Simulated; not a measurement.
# How the conductance of TaC/SiC/TaC changes with thickness, part 6 of 7

Aim: the conductance of TaC/SiC/TaC junctions as the barrier thickens. Both electrodes are TaC rock salt(111); the barrier is SiC zinc blende(111) (whole bilayers). In the first transport cell, after relaxation, the nearest pair of electrode and barrier is C–C at 3.03 Å, at a slant, too long for a bond, at the lower face and C–Si at 1.86 Å, along the normal, at the upper one. A gap without bonds adds to the barrier. All share a net of side 3.168 Å, which strains the lower electrode by +0.0 % and the barrier by +2.3 %, against typed lattice constants near PBE's. The first steps treat the bulk electrodes alone.

PBE DFT, plane waves, PAW files (the session's first sound run).

So far, transmission at the Fermi level (a spin, zone mean): step 4 (T(E) of the junction) 0.127; step 5 (conductance, atomic planes in the barrier 4, gap between the electrodes 7.21 Å) 0.397; step 6 (conductance on a fine mesh, 36 atoms) 0.127; step 8 (conductance, atomic planes in the barrier 12, gap between the electrodes 17.21 Å) 0.00613; step 9 (conductance on a fine mesh, atomic planes in the barrier 14, gap between the …) 0.00261. Also channels of the lower lead: step 4 1.21; step 6 1.26.

## 10. Conductance, atomic planes in the barrier 16, gap between the electrodes 22.21 Å

Level of this step: PBE DFT, plane waves, PAW files; ballistic transmission by layer matching between semi-infinite leads.

System of this step: TaC/SiC/TaC. The cell holds 46 atoms: 24 C, 14 Ta and 8 Si. Its edges and angles: a = 3.168 Å, b = 3.168 Å, c = 71.900 Å, α = 90.0°, β = 90.0°, γ = 120.0°. Regions: left electrode, 15 atoms (8 C and 7 Ta); barrier, 16 atoms (8 C and 8 Si); right electrode, 15 atoms (8 C and 7 Ta). Vacuum lies along c.

Barrier layers are added or taken out in the middle, and the relaxed faces stay.

The input, input.yaml:

```yaml
crystal:
  lattice:
    - [3.168, 0.0, 0.0]
    - [-1.584, 2.7435684792, 0.0]
    - [0.0, 0.0, 71.8996580639]
  atoms:
    - { symbol: C, position: [0.66666667, 0.33333333, 0.0973579039] }
    - { symbol: Ta, position: [0.0, 0.0, 0.1153141102] }
    - { symbol: C, position: [0.33333333, 0.66666667, 0.1332703165] }
    - { symbol: Ta, position: [0.66666667, 0.33333333, 0.1512265228] }
    - { symbol: C, position: [0.0, 0.0, 0.1691827291] }
    - { symbol: Ta, position: [0.33333333, 0.66666667, 0.1871389354] }
    - { symbol: C, position: [0.66666667, 0.33333333, 0.2050951417] }
    - { symbol: Ta, position: [0.0, 0.0, 0.2230513479] }
    - { symbol: C, position: [0.33333333, 0.66666667, 0.2410075542] }
    - { symbol: Ta, position: [0.66666667, 0.33333333, 0.2589637605] }
    - { symbol: C, position: [0.0, 0.0, 0.2769199668] }
    - { symbol: Ta, position: [0.33333333, 0.66666667, 0.2948761731] }
    - { symbol: C, position: [0.66666667, 0.33333333, 0.3128323794] }
    - { symbol: Ta, position: [0.0, 0.0, 0.3307885857] }
    - { symbol: C, position: [0.33333333, 0.66666667, 0.3446067755] }
    - { symbol: C, position: [0.66666667, 0.33333333, 0.3781556462] }
    - { symbol: Si, position: [0.0, 0.0, 0.3829594613] }
    - { symbol: C, position: [0.0, 0.0, 0.4103984775] }
    - { symbol: Si, position: [0.33333333, 0.66666667, 0.4187860448] }
    - { symbol: C, position: [0.33333333, 0.66666667, 0.4451725735] }
    - { symbol: Si, position: [0.66666667, 0.33333333, 0.4535601407] }
    - { symbol: C, position: [0.66666667, 0.33333333, 0.4799466694] }
    - { symbol: Si, position: [0.0, 0.0, 0.4883342367] }
    - { symbol: C, position: [0.0, 0.0, 0.5147207654] }
    - { symbol: Si, position: [0.33333333, 0.66666667, 0.5231083327] }
    - { symbol: C, position: [0.33333333, 0.66666667, 0.5494948614] }
    - { symbol: Si, position: [0.66666667, 0.33333333, 0.5578824286] }
    - { symbol: C, position: [0.66666667, 0.33333333, 0.5842689573] }
    - { symbol: Si, position: [0.0, 0.0, 0.5926565246] }
    - { symbol: C, position: [0.0, 0.0, 0.6190430533] }
    - { symbol: Si, position: [0.33333333, 0.66666667, 0.6277369265] }
    - { symbol: C, position: [0.33333333, 0.66666667, 0.6535598221] }
    - { symbol: Ta, position: [0.66666667, 0.33333333, 0.6692114143] }
    - { symbol: C, position: [0.0, 0.0, 0.6871676206] }
    - { symbol: Ta, position: [0.33333333, 0.66666667, 0.7051238269] }
    - { symbol: C, position: [0.66666667, 0.33333333, 0.7230800332] }
    - { symbol: Ta, position: [0.0, 0.0, 0.7410362395] }
    - { symbol: C, position: [0.33333333, 0.66666667, 0.7589924458] }
    - { symbol: Ta, position: [0.66666667, 0.33333333, 0.7769486521] }
    - { symbol: C, position: [0.0, 0.0, 0.7949048583] }
    - { symbol: Ta, position: [0.33333333, 0.66666667, 0.8128610646] }
    - { symbol: C, position: [0.66666667, 0.33333333, 0.8308172709] }
    - { symbol: Ta, position: [0.0, 0.0, 0.8487734772] }
    - { symbol: C, position: [0.33333333, 0.66666667, 0.8667296835] }
    - { symbol: Ta, position: [0.66666667, 0.33333333, 0.8846858898] }
    - { symbol: C, position: [0.0, 0.0, 0.9026420961] }
kpoints:
  mp_grid: { grid: [12, 12, 1] }
scf:
  occupations: { method: fermi_dirac, width: 0.1 }
  max_iter: 150
hamiltonian:
  xc: pbe
output:
  transmission:
    kmesh: [30, 30]
    e_range: [-0.26, 0.27]
    de: 0.0375
    leads: [[6, 8], [38, 40]]
```

The run is started by

```bash
$ dft run input.yaml --threads 4 --pin off --max-ram 12288MiB --backend cpu --events-out ev --progress --plain --runs-dir out
```

Numbers of over 12 decimals in the logs are rounded to 6 here.

What it wrote:

```text
[...]
Crystal: 46 atoms, lattice volume = 624.925 Å³
Basis set: ecut = 420 eV, 12157 PW (Γ)
Bands: 201, of which v1, the nominal top of the filled ones, is band 155 counted from 1 (154 counted from 0)
Symmetry: 6 space group operations
[...]
k-points: 19 of 144 (time reversal used)
[...]
channels       : 1.260000e0 a spin
[...]
slowest decay  : 0.0890 /Å at (0.3333, 0.3000)
[...]
filled         : 24.4 meV under the level at which it is neutral
    channels       : 1.260000e0 a spin
[...]
slowest decay  : 0.0960 /Å at (0.3333, 0.3000)
  junction   : crystal 0 to crystal 1, 16.15 to 55.75 Å
    transmission   : 1.150639e-3 a spin
[...]
resistance     : 1.0553e0 Ω µm² beyond half of each lead's own
[key lines of the parts left out:]
SCF converged after 13 iterations
Free energy (F): -150167.890830 eV
Fermi energy:    11.248499 eV
```

Run time: 4.6 min. Hardware: 4 threads of Arm Neoverse V2, shared host; peak memory 3.5 GiB; 18 min of CPU time.

One spin. Table of transmission, zone mean by energy, zero at the Fermi level:

```
energy (eV)  transmission, zone mean
     -0.260                   4.8e-4
     -0.223                   5.0e-4
     -0.185                   5.3e-4
     -0.147                   5.7e-4
     -0.110                   6.9e-4
     -0.072                   8.7e-4
     -0.035                  0.00105
      0.003                  0.00115
      0.040                  0.00108
      0.077                   9.8e-4
      0.115                   9.6e-4
      0.152                   8.3e-4
      0.190                   6.9e-4
      0.228                   6.1e-4
      0.265                   5.7e-4
```

G = 9.5e11 S/m² (1/G = 1.06 Ω µm²), 0.43 times the step before of this kind. The largest error estimate is 58 %, from the mesh across the current. In the worse lead the potential repeats within 20 meV, which the program lets pass, though it still puts 16 % of error on the junction's conductance through them.

## 11. Conductance, atomic planes in the barrier 18, gap between the electrodes 24.71 Å

System of this step: TaC/SiC/TaC. The cell holds 48 atoms: 25 C, 14 Ta and 9 Si. Cell: a = 3.168 Å, b = 3.168 Å, c = 74.400 Å, α = 90.0°, β = 90.0°, γ = 120.0°. Regions: left electrode, 15 atoms (8 C and 7 Ta); barrier, 18 atoms (9 C and 9 Si); right electrode, 15 atoms (8 C and 7 Ta). Vacuum lies along c.

Barrier layers are added or taken out in the middle, and the relaxed faces stay.

The input, input.yaml:

```yaml
crystal:
  lattice:
    - [3.168, 0.0, 0.0]
    - [-1.584, 2.7435684792, 0.0]
    - [0.0, 0.0, 74.3999036734]
  atoms:
    - { symbol: C, position: [0.66666667, 0.33333333, 0.0940861433] }
    - { symbol: Ta, position: [0.0, 0.0, 0.1114389224] }
    - { symbol: C, position: [0.33333333, 0.66666667, 0.1287917015] }
    - { symbol: Ta, position: [0.66666667, 0.33333333, 0.1461444806] }
    - { symbol: C, position: [0.0, 0.0, 0.1634972597] }
    - { symbol: Ta, position: [0.33333333, 0.66666667, 0.1808500388] }
    - { symbol: C, position: [0.66666667, 0.33333333, 0.1982028178] }
    - { symbol: Ta, position: [0.0, 0.0, 0.2155555969] }
    - { symbol: C, position: [0.33333333, 0.66666667, 0.232908376] }
    - { symbol: Ta, position: [0.66666667, 0.33333333, 0.2502611551] }
    - { symbol: C, position: [0.0, 0.0, 0.2676139342] }
    - { symbol: Ta, position: [0.33333333, 0.66666667, 0.2849667133] }
    - { symbol: C, position: [0.66666667, 0.33333333, 0.3023194924] }
    - { symbol: Ta, position: [0.0, 0.0, 0.3196722715] }
    - { symbol: C, position: [0.33333333, 0.66666667, 0.3330260941] }
    - { symbol: C, position: [0.66666667, 0.33333333, 0.3654475384] }
    - { symbol: Si, position: [0.0, 0.0, 0.370089919] }
    - { symbol: C, position: [0.0, 0.0, 0.3966068334] }
    - { symbol: Si, position: [0.33333333, 0.66666667, 0.4047125323] }
    - { symbol: C, position: [0.33333333, 0.66666667, 0.4302123287] }
    - { symbol: Si, position: [0.66666667, 0.33333333, 0.4383180276] }
    - { symbol: C, position: [0.66666667, 0.33333333, 0.4638178239] }
    - { symbol: Si, position: [0.0, 0.0, 0.4719235228] }
    - { symbol: C, position: [0.0, 0.0, 0.4974233192] }
    - { symbol: Si, position: [0.33333333, 0.66666667, 0.5055290181] }
    - { symbol: C, position: [0.33333333, 0.66666667, 0.5310288144] }
    - { symbol: Si, position: [0.66666667, 0.33333333, 0.5391345133] }
    - { symbol: C, position: [0.66666667, 0.33333333, 0.5646343097] }
    - { symbol: Si, position: [0.0, 0.0, 0.5727400086] }
    - { symbol: C, position: [0.0, 0.0, 0.5982398049] }
    - { symbol: Si, position: [0.33333333, 0.66666667, 0.6063455038] }
    - { symbol: C, position: [0.33333333, 0.66666667, 0.6318453002] }
    - { symbol: Si, position: [0.66666667, 0.33333333, 0.6402470115] }
    - { symbol: C, position: [0.66666667, 0.33333333, 0.6652021158] }
    - { symbol: Ta, position: [0.0, 0.0, 0.6803277285] }
    - { symbol: C, position: [0.33333333, 0.66666667, 0.6976805076] }
    - { symbol: Ta, position: [0.66666667, 0.33333333, 0.7150332867] }
    - { symbol: C, position: [0.0, 0.0, 0.7323860658] }
    - { symbol: Ta, position: [0.33333333, 0.66666667, 0.7497388449] }
    - { symbol: C, position: [0.66666667, 0.33333333, 0.767091624] }
    - { symbol: Ta, position: [0.0, 0.0, 0.7844444031] }
    - { symbol: C, position: [0.33333333, 0.66666667, 0.8017971822] }
    - { symbol: Ta, position: [0.66666667, 0.33333333, 0.8191499612] }
    - { symbol: C, position: [0.0, 0.0, 0.8365027403] }
    - { symbol: Ta, position: [0.33333333, 0.66666667, 0.8538555194] }
    - { symbol: C, position: [0.66666667, 0.33333333, 0.8712082985] }
    - { symbol: Ta, position: [0.0, 0.0, 0.8885610776] }
    - { symbol: C, position: [0.33333333, 0.66666667, 0.9059138567] }
kpoints:
  mp_grid: { grid: [12, 12, 1] }
scf:
  occupations: { method: fermi_dirac, width: 0.1 }
  max_iter: 150
hamiltonian:
  xc: pbe
output:
  transmission:
    kmesh: [30, 30]
    e_range: [-0.26, 0.27]
    de: 0.0375
    leads: [[6, 8], [40, 42]]
```

What it wrote:

```text
[...]
Crystal: 48 atoms, lattice volume = 646.656 Å³
Basis set: ecut = 420 eV, 12549 PW (Γ)
Bands: 207, of which v1, the nominal top of the filled ones, is band 159 counted from 1 (158 counted from 0)
Symmetry: 6 space group operations
[...]
k-points: 19 of 144 (time reversal used)
[...]
channels       : 1.260000e0 a spin
[...]
slowest decay  : 0.0874 /Å at (0.3333, 0.3000)
[...]
filled         : 24.3 meV under the level at which it is neutral
    channels       : 1.260000e0 a spin
[...]
slowest decay  : 0.0960 /Å at (0.3333, 0.3000)
  junction   : crystal 0 to crystal 1, 15.92 to 58.25 Å
    transmission   : 5.112948e-4 a spin
[...]
resistance     : 2.3947e0 Ω µm² beyond half of each lead's own
[key lines of the parts left out:]
SCF converged after 14 iterations
Free energy (F): -151055.011251 eV
Fermi energy:    11.188742 eV
```

Elapsed: 4.8 min, on 4 threads; peak memory 3.7 GiB.

G = 4.2e11 S/m² (1/G = 2.40 Ω µm²), 0.44 times the step before of this kind. The largest error estimate is 64 %, from the mesh across the current. In the worse lead the potential repeats within 80 meV, which the program flags as too much for a lead, so G carries that doubt.

## 12. The series together

Times are for 4 threads of Arm Neoverse V2, shared host. Results by setting:

```
no.  gap between the electrodes (Å)  junction conductance (S/m²)  resistance-area product beyond the leads (Ω um²)     time  memory (GiB)
  1                            7.21                      3.48e14                                          0.001976  2.5 min           2.4
  2                            9.71                      1.13e14                                          0.007983  2.7 min           2.6
  3                           12.21                      3.90e13                                           0.02473  2.9 min           2.8
  4                           17.21                      5.22e12                                            0.1907  3.5 min           3.1
  5                           19.71                      2.18e12                                            0.4578  3.8 min           3.3
  6                           22.21                      9.47e11                                             1.055  4.6 min           3.5
  7                           24.71                      4.17e11                                             2.395  4.8 min           3.7
```

The runs together. Table of transmission, zone mean by energy, zero at the Fermi level:

```
energy (eV)   7.21   9.71   12.21    19.71    22.21   24.71
     -0.260  0.274  0.111  0.0324  0.00107   4.8e-4  2.6e-4
     -0.223  0.287  0.108  0.0349  0.00114   5.0e-4  2.6e-4
     -0.185  0.303  0.106  0.0388  0.00122   5.3e-4  2.7e-4
     -0.147  0.317  0.112  0.0430  0.00133   5.7e-4  2.7e-4
     -0.110  0.333  0.115  0.0417  0.00156   6.9e-4  3.2e-4
     -0.072  0.358  0.122  0.0426  0.00195   8.7e-4  4.0e-4
     -0.035  0.379  0.124  0.0432  0.00235  0.00105  4.8e-4
      0.003  0.397  0.127  0.0436  0.00261  0.00115  5.1e-4
      0.040  0.406  0.129  0.0443  0.00257  0.00108  4.6e-4
      0.077  0.412  0.132  0.0454  0.00244   9.8e-4  3.9e-4
      0.115  0.417  0.133  0.0475  0.00251   9.6e-4  3.7e-4
      0.152  0.421  0.134  0.0471  0.00229   8.3e-4  3.0e-4
      0.190  0.417  0.134  0.0468  0.00199   6.9e-4  2.4e-4
      0.228  0.415  0.139  0.0492  0.00186   6.1e-4  2.0e-4
      0.265  0.414  0.150  0.0548  0.00184   5.7e-4  1.8e-4
```

## 13. Fit against thickness

This step: Fit of the logarithm of the conductance against the barrier's thickness, from PBE DFT, plane waves, PAW files.

No new run: the logarithm is fitted against the thickness.

This step gave:

```yaml
decay_constant_of_the_conductance: 0.38 Å⁻¹
r_m_s_misfit_of_ln_g: 0.13
```

From the end points alone, β = ln(3.48e+14 / 4.17e+11) / 17.50 Å = 6.73 / 17.50 Å = 0.38 Å⁻¹. One end point carries an error estimate of 64 %; a factor of 1.6 on it would move β by 0.03 Å⁻¹.

(Part 6 of 7 ends here.)

[Logs are printed without paths, hosts, clocks, repeated set-up lines and the standing remarks that a program may print on its own settings, such as how far it seeks lower states.]

[Hosts, paths, dates, database ids (printed as entryN), source tags and the programs' standing remarks are cut or masked in the printed files.]
